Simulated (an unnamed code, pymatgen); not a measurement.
## Powder indexing, worked

The list is the powder pattern of one crystalline phase, taken with Cu Kα (mean) X-rays, λ = 1.54184 Å. It contains As, Zn and Fe. Its calculated density is 7.74 g/cm³.

Calculated pattern (pymatgen): kinematic powder X-ray diffraction, neutral independent atoms without anomalous dispersion, Lorentz-polarisation factor of an unpolarised beam without monochromator, isotropic B of 1.45 Å² (As), 1.27 Å² (Zn) and 1.25 Å² (Fe). Listed are lines of intensity 0.5 or more between 0° and 75°, the first 20.

| 2θ (°) | d (Å) | I |
| --- | --- | --- |
| 19.513 | 4.5492 | 14.1 |
| 24.701 | 3.6043 | 10.3 |
| 32.247 | 2.7760 | 12.2 |
| 32.255 | 2.7754 | 12.2 |
| 37.474 | 2.4000 | 100.0 |
| 37.971 | 2.3697 | 42.7 |
| 37.978 | 2.3693 | 42.6 |
| 39.623 | 2.2746 | 0.8 |
| 46.255 | 1.9627 | 82.5 |
| 50.654 | 1.8021 | 3.1 |
| 51.974 | 1.7594 | 18.4 |
| 51.979 | 1.7593 | 18.4 |
| 53.129 | 1.7239 | 1.0 |
| 53.139 | 1.7236 | 1.0 |
| 55.675 | 1.6509 | 19.2 |
| 60.978 | 1.5194 | 19.3 |
| 60.987 | 1.5192 | 19.3 |
| 62.503 | 1.4860 | 0.5 |
| 67.478 | 1.3880 | 10.6 |
| 67.496 | 1.3877 | 10.6 |

Find the lattice, the cell and the symmetry.

A cell with orthorhombic axes accounts for every line: 1/d² = h²/a² + k²/b² + l²/c². Least squares over the listed lines gives 1/a² = 0.032456, 1/b² = 0.032441 and 1/c² = 0.012080 Å⁻².

```
2θ (°)  1/d² obs  hkl  1/d² calc
19.513   0.04832  002    0.04832
24.701   0.07698  111    0.07698
32.247   0.12977  020    0.12976
32.255   0.12983  200    0.12982
37.474   0.17362  113    0.17362
37.971   0.17808  022    0.17808
37.978   0.17815  202    0.17814
39.623   0.19328  004    0.19328
46.255   0.25958  220    0.25959
50.654   0.30791  222    0.30791
51.974   0.32304  024    0.32305
51.979   0.32310  204    0.32311
53.129   0.33651  131    0.33650
53.139   0.33662  311    0.33663
55.675   0.36690  115    0.36690
60.978   0.43315  133    0.43315
60.987   0.43326  313    0.43327
62.503   0.45287  224    0.45287
67.478   0.51905  040    0.51906
67.496   0.51929  400    0.51930
```

Cell: a = 5.5508 Å, b = 5.5520 Å, c = 9.0984 Å; volume 280.4 Å³. The axes may be named in another order, which changes the symbols below.

All indices obey h, k, l all odd or all even, so the lattice is face-centred (F). The space group sets no further condition on zones or rows. Absences alone leave F222, F2mm, Fm2m, Fmm2 and Fmmm; intensities must choose among them.

The cell's mass is ρV/1.6605 = 1308 u, which 4 × ZnFe2As2 (326.94 u each) matches.

Structure used (ZnFe2As2, Fmmm (no. 69)):

| site | atom | x | y | z |
| --- | --- | --- | --- | --- |
| 8i | As | 1/2 | 0 | 0.1303 |
| 4a | Zn | 0 | 0 | 0 |
| 8f | Fe | 3/4 | 3/4 | 1/4 |

A made-up structure: cell and coordinates come from a PBEsol relaxation of a made-up starting structure. For this simulation it was changed by hand, without relaxation: all axes are scaled by 0.99.

Wall times of the underlying runs (ZnFe2As2), all on 4 threads of Arm Neoverse V2, shared host:

| program | run | level | atoms | k-mesh | cutoff | wall time |
| --- | --- | --- | --- | --- | --- | --- |
| pymatgen | X-ray powder pattern | – | – | – | – | 1.2 s |
| unnamed code | cell relaxation | PBEsol, spin-polarised | 5 | 8×8×8 | 420 eV | 2.7 min |

[Logs are printed without paths, hosts, clocks, repeated set-up lines and the standing remarks that a program may print on its own settings, such as how far it seeks lower states.]

[A formula made up here can match a known compound.]
